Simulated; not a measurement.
Entries from a set of simulations; values are calculated unless marked as measured.

```json
{"subject": "NaMnBr3, from a guessed structure to a relaxed one", "lattice_ang": [[5.2218, 0.0, 0.0], [0.0, 5.2218, 0.0], [0.0, 0.0, 5.2218]], "atoms": [["Br", 1.0, 0.5, 0.5], ["Br", 0.5, 0.5, 0.0], ["Br", 0.5, 0.0, 0.5], ["Mn", 0.5, 0.5, 0.5], ["Na", 0.0, 1.0, 1.0]], "method": "DFT, PBEsol, plane-wave PAW, files of the set soft_1, scalar-relativistic, ferromagnetic start, cell and ions relaxed at zero pressure; PAW set soft_1 (and 1 further level or step)", "program": "unnamed code", "settings_of_one_run": "cutoff 420 eV, 5×5×5 k-mesh, Fermi-Dirac occupations, smearing width 0.05 eV, collinear spin, PAW set soft 1, starting moments 0 0 0 4 0 μB", "cost": "2 runs, 28 s in all on 4 threads of Arm Neoverse N1, shared host (the runs of this entry)", "notes": "The run is spin-polarised, with a total moment of 5.00 μB a cell (absolute 5.00).", "results": {"space_group_relaxed": "Pm-3m", "conventional_cell": "a = 5.222, b = 5.222, c = 5.222 Å; α = 90.0°, β = 90.0°, γ = 90.0°", "volume_per_atom": "28.48 Å³ (guess 25.64)", "total_moment": "5.00 μB in the cell of 5 atoms"}}
```

[Logs are printed without paths, hosts, clocks, repeated set-up lines and the standing remarks that a program may print on its own settings, such as how far it seeks lower states.]

[Hosts, paths, dates, database ids (printed as entryN), source tags and the programs' standing remarks are cut or masked in the printed files.]
